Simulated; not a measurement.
# 6-layer 1T-ZnBr2 (AA) in a perpendicular field

Wanted: the out-of-plane response of the 6-layer 1T-ZnBr2 (AA). A positive field points along +c.

Method: plane-wave DFT, PBE-D3(BJ), built-in PAW.

Report form: the programs' logs are mostly left out.

## (1) Starting point

The cell holds 18 atoms: 12 Br and 6 Zn. Cell: a = 3.315 Å, b = 3.315 Å, c = 96.960 Å, α = 90.0°, β = 90.0°, γ = 120.0°. Regions: layer 1: 1T-ZnBr2, 3 atoms (2 Br and 1 Zn); layer 2: 1T-ZnBr2, 3 atoms (2 Br and 1 Zn); layer 3: 1T-ZnBr2, 3 atoms (2 Br and 1 Zn); layer 4: 1T-ZnBr2, 3 atoms (2 Br and 1 Zn); layer 5: 1T-ZnBr2, 3 atoms (2 Br and 1 Zn); layer 6: 1T-ZnBr2, 3 atoms (2 Br and 1 Zn). Vacuum lies along c.

## (2) Relaxing the slab

The starting cell is a guess, so the in-plane lattice and the atoms are relaxed first, with the slab cut off from its images along the normal.

input.yaml reads:

```yaml
crystal:
  lattice:
    - [3.314594, 0.0, 0.0]
    - [-1.657297, 2.8705226072, 0.0]
    - [0.0, 0.0, 96.9597966252]
  atoms:
    - { symbol: Br, position: [0.6666666667, 0.3333333333, 0.3300336956] }
    - { symbol: Zn, position: [0.0, 0.0, 0.344610009] }
    - { symbol: Br, position: [0.3333333333, 0.6666666667, 0.3591863224] }
    - { symbol: Br, position: [0.6666666667, 0.3333333333, 0.3921896919] }
    - { symbol: Zn, position: [0.0, 0.0, 0.4067660054] }
    - { symbol: Br, position: [0.3333333333, 0.6666666667, 0.4213423188] }
    - { symbol: Br, position: [0.6666666667, 0.3333333333, 0.4543456883] }
    - { symbol: Zn, position: [0.0, 0.0, 0.4689220018] }
    - { symbol: Br, position: [0.3333333333, 0.6666666667, 0.4834983152] }
    - { symbol: Br, position: [0.6666666667, 0.3333333333, 0.5165016848] }
    - { symbol: Zn, position: [0.0, 0.0, 0.5310779982] }
    - { symbol: Br, position: [0.3333333333, 0.6666666667, 0.5456543117] }
    - { symbol: Br, position: [0.6666666667, 0.3333333333, 0.5786576812] }
    - { symbol: Zn, position: [0.0, 0.0, 0.5932339946] }
    - { symbol: Br, position: [0.3333333333, 0.6666666667, 0.6078103081] }
    - { symbol: Br, position: [0.6666666667, 0.3333333333, 0.6408136776] }
    - { symbol: Zn, position: [0.0, 0.0, 0.655389991] }
    - { symbol: Br, position: [0.3333333333, 0.6666666667, 0.6699663044] }
  periodic: [true, true, false]
kpoints:
  mp_grid: { grid: [12, 12, 1] }
hamiltonian:
  xc: pbe
  dispersion: d3bj
scf:
  occupations: { method: fermi_dirac, width: 0.05 }
  convergence: { dr2_threshold: 1.0e-09 }
relax:
  f_tol: 0.004
  max_steps: 90
  cell: {}
output:
  write_potential: true
  write_density: true
  volumetric_format: npy
```

The run is started by

```console
> dft run input.yaml --threads 4 --pin off --max-ram 16384MiB --backend cpu --events-out ev --progress --plain --runs-dir out
```

It took 12 min on 4 threads of Arm Neoverse V1, shared host; peak memory 3.7 GiB; 46 min of CPU time.

Step by step:

| step | energy less that of the first step (eV) | largest force component (eV/Å) | volume (Å³) |
| --- | --- | --- | --- |
| 1 | 0.0000 | 2.7501 | 922.54 |
| 2 | -5.9274 | 0.8269 | 1014.57 |
| 3 | -7.5326 | 0.4989 | 1112.13 |
| 4 | -7.8977 | 0.0936 | 1160.54 |
| 5 | -7.9223 | 0.0177 | 1173.58 |
| 6 | -7.9284 | 0.0189 | 1172.37 |
| 7 | -7.9327 | 0.0234 | 1173.01 |
| 8 | -7.9349 | 0.0181 | 1168.63 |
| 9 | -7.9356 | 0.0045 | 1168.89 |
| 10 | -7.9355 | 0.0015 | 1169.39 |
| 11* | -8.0024 | 0.0052 | 1169.39 |
| 12 | -8.0040 | 0.0107 | 1177.52 |
| 13 | -8.0042 | 0.0015 | 1177.07 |
| 14 | -8.0042 | 0.0010 | 1176.96 |
| 15* | -8.0050 | 0.0009 | 1176.96 |

Relaxation steps marked * repeat the geometry before them on a plane-wave basis chosen anew for their cell, so energy and pressure can jump there.

The run keeps the 12 symmetry operations that it works with, so distortions that break them were not tested.

| cell as run | before | after | change |
| --- | --- | --- | --- |
| a (Å) | 3.315 | 3.744 | +13.0 % |
| b (Å) | 3.315 | 3.744 | +13.0 % |

The atoms that moved most (Å, along periodic axes as changes of fractional coordinates times the final cell, across vacuum about the mean position):

| atom | dx | dy | dz | length |
| --- | --- | --- | --- | --- |
| Br1 | 0.000 | 0.000 | -0.565 | 0.565 |
| Br18 | 0.000 | 0.000 | 0.565 | 0.565 |
| Zn17 | 0.000 | 0.000 | 0.486 | 0.486 |
| Zn2 | 0.000 | 0.000 | -0.486 | 0.486 |
| Br3 | 0.000 | 0.000 | -0.413 | 0.413 |
| Br16 | 0.000 | 0.000 | 0.413 | 0.413 |
| Br15 | 0.000 | 0.000 | 0.359 | 0.359 |
| Br4 | 0.000 | 0.000 | -0.359 | 0.359 |

Numbers from this step:

| Quantity | Value |
| --- | --- |
| gap on the k-mesh | 3.228 eV |

The lattice constant a goes from 3.315 to 3.744 Å.

## (3) Atoms held, field 0, start network

A sawtooth potential applies the field, turning back in the middle of the vacuum. With the dipole correction the typed value is the field outside the slab. The induced dipole is small, so the SCF threshold is tight.

The cell differs from the one that the last finished run ended in (c 96.960 → 52.091 Å).

input.yaml reads:

```yaml
crystal:
  lattice:
    - [3.7438565714, 0.0, 0.0]
    - [-1.8719282857, 3.242274899, 0.0]
    - [0.0, 0.0, 52.0905495242]
  atoms:
    - { symbol: Br, position: [0.6666666667, 0.3333333333, 0.1727760617] }
    - { symbol: Zn, position: [0.0, 0.0, 0.2014250086] }
    - { symbol: Br, position: [0.3333333333, 0.6666666667, 0.2299738545] }
    - { symbol: Br, position: [0.6666666667, 0.3333333333, 0.2924282518] }
    - { symbol: Zn, position: [0.0, 0.0, 0.3209662087] }
    - { symbol: Br, position: [0.3333333333, 0.6666666667, 0.3495033064] }
    - { symbol: Br, position: [0.6666666667, 0.3333333333, 0.4117880992] }
    - { symbol: Zn, position: [0.0, 0.0, 0.4403219712] }
    - { symbol: Br, position: [0.3333333333, 0.6666666667, 0.4688547436] }
    - { symbol: Br, position: [0.6666666667, 0.3333333333, 0.5311452564] }
    - { symbol: Zn, position: [0.0, 0.0, 0.5596780288] }
    - { symbol: Br, position: [0.3333333333, 0.6666666667, 0.5882119008] }
    - { symbol: Br, position: [0.6666666667, 0.3333333333, 0.6504966936] }
    - { symbol: Zn, position: [0.0, 0.0, 0.6790337913] }
    - { symbol: Br, position: [0.3333333333, 0.6666666667, 0.7075717482] }
    - { symbol: Br, position: [0.6666666667, 0.3333333333, 0.7700261455] }
    - { symbol: Zn, position: [0.0, 0.0, 0.7985749914] }
    - { symbol: Br, position: [0.3333333333, 0.6666666667, 0.8272239383] }
kpoints:
  mp_grid: { grid: [18, 18, 1] }
  band_path:
    path: [[0, 0, 0], [0.5, 0, 0], [0.33333333, 0.33333333, 0], [0, 0, 0]]
    npoints: 16
hamiltonian:
  xc: pbe
  dispersion: d3bj
scf:
  occupations: { method: fermi_dirac, width: 0.02585 }
  convergence: { dr2_threshold: 1.0e-10 }
efield:
  axis: 3
  dipole_correction: true
  ramp_position: 0.97
  ramp_width: 0.06
  amplitude: 0
output:
  dos: { projected: true, e_range: [-6, 5] }
  write_potential: true
  write_density: true
  volumetric_format: npy
  elf: true
```

Run time: 3.5 min. Hardware: 4 threads; peak memory 3.3 GiB; 14 min of CPU time.

This step gave:

| Property | Result |
| --- | --- |
| gap on the k-mesh | 3.224 eV |
| dipole along the normal | 2.75e-7 e·Å |
| gap along the path | 3.223 eV |
| smallest direct gap along the path | 3.257 eV |
| ionisation energy, upper face | 6.957 eV |
| electron affinity, upper face | 3.734 eV |
| gap, the smaller of path and mesh | 3.223 eV |

Running mean over a fixed 2.7 Å (it still follows the layers) of the planar mean; the ramp of the sawtooth is left out. Electron's electrostatic potential energy less the Fermi level against z:

| z (Å) | electron's electrostatic potential energy less the Fermi level (eV) |
| --- | --- |
| 4 | 5.30 |
| 5 | 5.30 |
| 6 | 5.27 |
| 7 | 4.55 |
| 8 | -0.0953 |
| 9 | -3.69 |
| 10 | -5.84 |
| 11 | -5.87 |
| 12 | -3.68 |
| 13 | -0.384 |
| 14 | 0.345 |
| 15 | -2.91 |
| 16 | -5.89 |
| 17 | -5.77 |
| 18 | -4.53 |
| 19 | -1.18 |
| 20 | 0.815 |
| 21 | -2.20 |
| 22 | -5.59 |
| 23 | -5.69 |
| 24 | -5.26 |
| 25 | -1.83 |
| 26 | 0.928 |
| 27 | -1.56 |
| 28 | -4.97 |
| 29 | -5.72 |
| 30 | -5.76 |
| 31 | -2.48 |
| 32 | 0.656 |
| 33 | -0.882 |
| 34 | -4.20 |
| 35 | -5.81 |
| 36 | -5.92 |
| 37 | -3.23 |
| 38 | 0.0492 |
| 39 | -0.0599 |
| 40 | -3.34 |
| 41 | -5.90 |
| 42 | -5.79 |
| 43 | -4.04 |
| 44 | -0.507 |
| 45 | 4.31 |
| 46 | 5.26 |
| 47 | 5.30 |
| 48 | 5.30 |

The density of states has structure finer than the step of the table below, so its rows give means over 0.25 eV, whole bins alone (the curve runs from -6 to 3.54 eV). Peaks (eV: height): -5.780: 45.6, -5.500: 25.1, -5.390: 23.7, -3.190: 25.2, -2.250: 38.4, -2.110: 37.0, -2.030: 53.6.

The density of states by energy, zero at the Fermi level of the run, which the smearing sets inside the gap; means over each step:

| energy (eV) | density of states (states/eV a cell) |
| --- | --- |
| -5.75 | 26.0 |
| -5.50 | 15.7 |
| -5.25 | 6.65 |
| -5.00 | 7.36 |
| -4.75 | 11.1 |
| -4.50 | 10.1 |
| -4.25 | 8.48 |
| -4.00 | 11.0 |
| -3.75 | 16.1 |
| -3.50 | 18.8 |
| -3.25 | 21.3 |
| -3.00 | 14.5 |
| -2.75 | 14.3 |
| -2.50 | 19.6 |
| -2.25 | 29.3 |
| -2.00 | 41.2 |
| -1.75 | 16.8 |
| -1.50 | 0 |
| -1.25 | 0 |
| -1.00 | 0 |
| -0.75 | 0 |
| -0.50 | 0 |
| -0.25 | 0 |
| 0.00 | 0 |
| 0.25 | 0 |
| 0.50 | 0 |
| 0.75 | 0 |
| 1.00 | 0 |
| 1.25 | 0 |
| 1.50 | 0.0110 |
| 1.75 | 1.71 |
| 2.00 | 6.12 |
| 2.25 | 10.3 |
| 2.50 | 14.6 |
| 2.75 | 14.9 |
| 3.00 | 0.939 |
| 3.25 | 0 |

Projected DOS per atom over height of the atomic layer and energy from the Fermi level. Layers: Br Zn Br Br Zn Br Br Zn Br Br Zn Br Br Zn Br Br Zn Br from below.

Ten even steps from '0' (0.00 states/eV) to '9' (2.58 states/eV), each cell a mean:
```
000000000000000000
020020020020020020
151141141141141151
020020020020020020
000000000000000000
000000000000000000
000000000000000000
000000000000000000
000000000000000000
000000000000000000
000000000000000000
000000000000000000
809909909909909908
908707707707707809
403404404404404304
605505505505505506
505505505505505505
203303303303303302
203202202202202302
202202202202202202
222212212212212222
243343343343343342
```
Columns: height of the atomic layer (Å) from 9 to 43.1 (not evenly spaced); rows upwards: energy from the Fermi level (eV) from -5.96 to 3.49.

The electronic bands at the labelled points (eV, zero at the Fermi level of the run, which the smearing sets inside the gap):

| point | band 75 | band 76 | band 77 | band 78 | band 79 | band 80 | band 81 | band 82 |
| --- | --- | --- | --- | --- | --- | --- | --- | --- |
| Γ | -1.70 | -1.70 | -1.69 | -1.69 | 1.56 | 1.72 | 1.94 | 2.21 |
| halfway | -1.80 | -1.76 | -1.72 | -1.70 | 2.44 | 2.50 | 2.59 | 2.70 |
| M | -1.95 | -1.89 | -1.85 | -1.83 | 1.72 | 1.73 | 1.76 | 1.82 |
| halfway | -2.12 | -2.06 | -2.00 | -1.99 | 2.24 | 2.26 | 2.29 | 2.32 |
| K | -2.12 | -2.12 | -2.03 | -2.03 | 2.28 | 2.37 | 2.50 | 2.65 |
| halfway | -1.96 | -1.89 | -1.85 | -1.83 | 2.75 | 2.77 | 2.79 | 2.81 |
| Γ | -1.70 | -1.70 | -1.69 | -1.69 | 1.56 | 1.72 | 1.94 | 2.21 |

ELF in the ca plane at fractional y = 0.000, with atoms of Zn within 0.2 Å of it. It is the smooth field of the valence electrons, not physical close to the nuclei.

Ten even steps from '0' (0.00) to '9' (0.80), each cell a mean:
```
00000000000000000000111000111000000000110001
00000000000000000012221111112210000112211111
00000000000000001346653111246653001356632112
00000000000000013579986311479985102689873113
00000000000000014789997311589996102799984114
00000000000000013689997311589996102799974114
00000000000000002467875211368874101578752112
00000000000000000123432111124431000234421111
00000000000000000000111100111100000001111001
00000000000000000000011000111000000000110000
```
Columns run along c (16.0 Å, from fractional 0.03 to 0.34 of the cell), rows up along a (3.7 Å). Atoms in or near the plane, at fractional coordinates: Zn at (0.20, 0.00), Zn at (0.32, 0.00).

Electrostatic potential energy in the ca plane at fractional y = 0.000, with atoms of Zn within 0.2 Å of it. With pseudopotentials it is smooth inside the atoms' cores, unlike the true potential.

Ten even steps from '0' (-33 eV) to '9' (8 eV), each cell a mean:
```
99999999999999999999984000178999999999851001
99999999999999999999987312589999999999874224
99999999999999999999988777889999999999988778
99999999999999999998888988888899999988889889
99999999999999999998888999988889999988889999
99999999999999999998888999988889999988889999
99999999999999999999888888888899999998888888
99999999999999999999998645789999999999986446
99999999999999999999986100379999999999862002
99999999999999999999984000168999999999850000
```
Columns run along c (16.0 Å, from fractional 0.03 to 0.34 of the cell; values clipped at the 3rd and 97th percentile), rows up along a (3.7 Å). Atoms in or near the plane, at fractional coordinates: Zn at (0.20, 0.00), Zn at (0.32, 0.00).

Valence density in the ca plane at fractional y = 0.000, with atoms of Zn within 0.2 Å of it. It is the smooth field of the valence electrons, not physical close to the nuclei.

Ten steps, logarithmic in the rise over the least value, from '0' (0 e/Å³) to '9' (30 e/Å³), each cell a mean:
```
00000000000000000000002587310000000000015884
00000000000000000000001243210000000000012332
00000000000000000000111111111000000001111111
00000000000000000001111000111110000011110000
00000000000000000001111000111110000011110000
00000000000000000001111000111110000011110000
00000000000000000001111000111100000001111001
00000000000000000000001122110000000000011221
00000000000000000000001465310000000000013663
00000000000000000000002699410000000000026995
```
Columns run along c (16.0 Å, from fractional 0.03 to 0.34 of the cell), rows up along a (3.7 Å). Atoms in or near the plane, at fractional coordinates: Zn at (0.20, 0.00), Zn at (0.32, 0.00).

The gap is 3.22 eV, with the valence edge 6.96 eV and the conduction edge 3.73 eV under the upper vacuum level.

## (4) Single point, field 0.1 V/Å

Changes to input.yaml since step 3:

```diff
@@ -40,5 +40,4 @@
   ramp_width: 0.06
-  amplitude: 0
+  amplitude: 0.1
 output:
-  dos: { projected: true, e_range: [-6, 5] }
   write_potential: true
@@ -46,2 +45 @@
   volumetric_format: npy
-  elf: true
```

It took 3.6 min on 4 threads; peak memory 3.1 GiB.

The dipole is 0.184 e·Å, and the gap 2.633 eV.

## (5) Single point, field -0.1 V/Å

Changes to input.yaml since step 4:

```diff
@@ -40,3 +40,3 @@
   ramp_width: 0.06
-  amplitude: 0.1
+  amplitude: -0.1
 output:
```

Run time: 3.6 min. Hardware: 4 threads; peak memory 3.1 GiB.

The dipole is -0.184 e·Å, and the gap 2.633 eV.

## (6) Single point, field 0.2 V/Å

Changes to input.yaml since step 5:

```diff
@@ -40,3 +40,3 @@
   ramp_width: 0.06
-  amplitude: -0.1
+  amplitude: 0.2
 output:
```

Elapsed: 3.7 min, on 4 threads; peak memory 3.1 GiB; 15 min of CPU time.

The dipole is 0.369 e·Å, and the gap 1.832 eV.

## (7) Atoms held, field 0.3 V/Å

Changes to input.yaml since step 6:

```diff
@@ -40,3 +40,3 @@
   ramp_width: 0.06
-  amplitude: 0.2
+  amplitude: 0.3
 output:
```

Run time: 3.7 min. Hardware: 4 threads; peak memory 3.1 GiB.

The dipole is 0.553 e·Å, and the gap 1.007 eV.

## (8) Response, atoms held

This step: plane-wave DFT, PBE-D3(BJ), built-in PAW; response to a field along the normal, atoms held.

The dipoles give the slope, and the difference of two potentials shows where the field is screened.

Numbers from this step:

| Item | Value |
| --- | --- |
| equivalent conductor thickness p/(ε₀AE) | 27.47 Å |
| distance between the outer atoms | 34.09 Å |

Dipole of the cell against applied field:

| applied field (V/Å) | dipole of the cell (e·Å) |
| --- | --- |
| -0.100 | -0.184 |
| 0.000 | 0 |
| 0.100 | 0.184 |
| 0.200 | 0.369 |
| 0.300 | 0.553 |

Local field over the applied field, running mean. From the potentials at -0.1 and 0.1 V/Å; running mean over 2.8 Å. Table of local field over applied field by z:

| z (Å) | local field over applied field |
| --- | --- |
| 5 | 0.997 |
| 6 | 0.969 |
| 7 | 0.812 |
| 8 | 0.509 |
| 9 | 0.247 |
| 10 | 0.151 |
| 11 | 0.151 |
| 12 | 0.239 |
| 13 | 0.394 |
| 14 | 0.413 |
| 15 | 0.271 |
| 16 | 0.161 |
| 17 | 0.143 |
| 18 | 0.208 |
| 19 | 0.362 |
| 20 | 0.421 |
| 21 | 0.307 |
| 22 | 0.174 |
| 23 | 0.140 |
| 24 | 0.185 |
| 25 | 0.328 |
| 26 | 0.423 |
| 27 | 0.343 |
| 28 | 0.195 |
| 29 | 0.140 |
| 30 | 0.168 |
| 31 | 0.292 |
| 32 | 0.418 |
| 33 | 0.375 |
| 34 | 0.220 |
| 35 | 0.145 |
| 36 | 0.155 |
| 37 | 0.257 |
| 38 | 0.405 |
| 39 | 0.403 |
| 40 | 0.253 |
| 41 | 0.155 |
| 42 | 0.147 |
| 43 | 0.231 |
| 44 | 0.480 |
| 45 | 0.788 |
| 46 | 0.963 |
| 47 | 0.996 |

The induced electron density oscillates, so the rows of the table below give means over windows of 3.04 Å about each position, cut where the curve ends. Its maxima inside the range that stand out by 2 % of the span (Å: e/Å³ per V/Å): 8.1: 0.00359, 11.1: 0.00144, 14.5: 0.00295, 17.4: 0.00142, 20.5: 0.00306, 23.6: 0.00142, 26.8: 0.00307, 29.7: 0.00141, 33.0: 0.00307, 36.0: 0.00141, 39.2: 0.00308, 42.3: 0.00147. Its minima: 9.8: -0.00147, 12.9: -0.00308, 16.2: -0.00142, 19.1: -0.00307, 22.4: -0.00141, 25.3: -0.00307, 28.5: -0.00142, 31.4: -0.00294, 34.7: -0.00142, 37.8: -0.00307, 40.9: -0.00144, 44.0: -0.00359.

Electrons, planar mean, per unit field. Table of induced electron density by z; means over each step:

| z (Å) | induced electron density (e/Å³ per V/Å) |
| --- | --- |
| 5.57 | 1.8e-4 |
| 8.61 | 0.00127 |
| 11.65 | -6.6e-4 |
| 14.69 | 7.3e-4 |
| 17.73 | -6.0e-4 |
| 20.77 | 6.7e-4 |
| 23.81 | -5.3e-4 |
| 26.85 | 5.9e-4 |
| 29.89 | -4.6e-4 |
| 32.93 | 4.9e-4 |
| 35.97 | -3.7e-4 |
| 39.01 | 3.8e-4 |
| 42.05 | -2.7e-4 |
| 45.09 | -0.00141 |

The smaller of the gaps on the path and on the k-mesh, counted as 0 under 0.03 eV; in a wide-gap layer a fall can come from a state in the tilted vacuum. Gap against applied field:

| applied field (V/Å) | gap (eV) |
| --- | --- |
| -0.100 | 2.63 |
| 0.000 | 3.22 |
| 0.100 | 2.63 |
| 0.200 | 1.83 |
| 0.300 | 1.01 |

By hand: between -0.1 and 0.1 V/Å the dipole changes by 0.3686 e·Å, a slope of 1.843 e·Å²/V. A perfect conductor of thickness t has p = ε₀AEt, so t = 180.95 × 1.843 / 12.139 = 27.47 Å (e/ε₀ = 180.95 V·Å, A in Å²).

The induced dipole is that of a conductor 27.47 Å thick.

## (9) Results

| Item | Value |
| --- | --- |
| gap without field | 3.22 eV |
| ionisation energy, upper face | 6.96 eV |
| electron affinity, upper face | 3.73 eV |
| equivalent conductor thickness, atoms held | 27.5 Å |

In words: The induced dipole equals that of a perfect conductor 27.47 Å thick, while the outer atoms lie 34.09 Å apart; an out-of-plane ε follows only once a thickness t is chosen, by 1 − 1/ε = 27.47 Å / t. The gap goes from 3.22 eV to 1.01 eV at 0.3 V/Å. In a field the lowest empty level of a wide-gap layer can be a state in the vacuum, whose place depends on the cell. With the field reversed the gap is 2.63 eV at -0.1 V/Å. Semilocal functionals give gaps that are too small, and excitons are not included. Spin-orbit coupling is left out.

[Logs are printed without paths, hosts, clocks, repeated set-up lines and the standing remarks that a program may print on its own settings, such as how far it seeks lower states.]

[Hosts, paths, dates, database ids (printed as entryN), source tags and the programs' standing remarks are cut or masked in the printed files.]

[Maps of the electrostatic potential energy from the program leave out the sawtooth potential of an applied field or a dipole correction, so their vacuum need not be flat; planar profiles and work functions include it.]

[The density of states shown here was stored with 400 of the rows of the run's finer table, so its peaks can read low, often by over a quarter, or be missed, and its means over a window can be off by a tenth or more.]
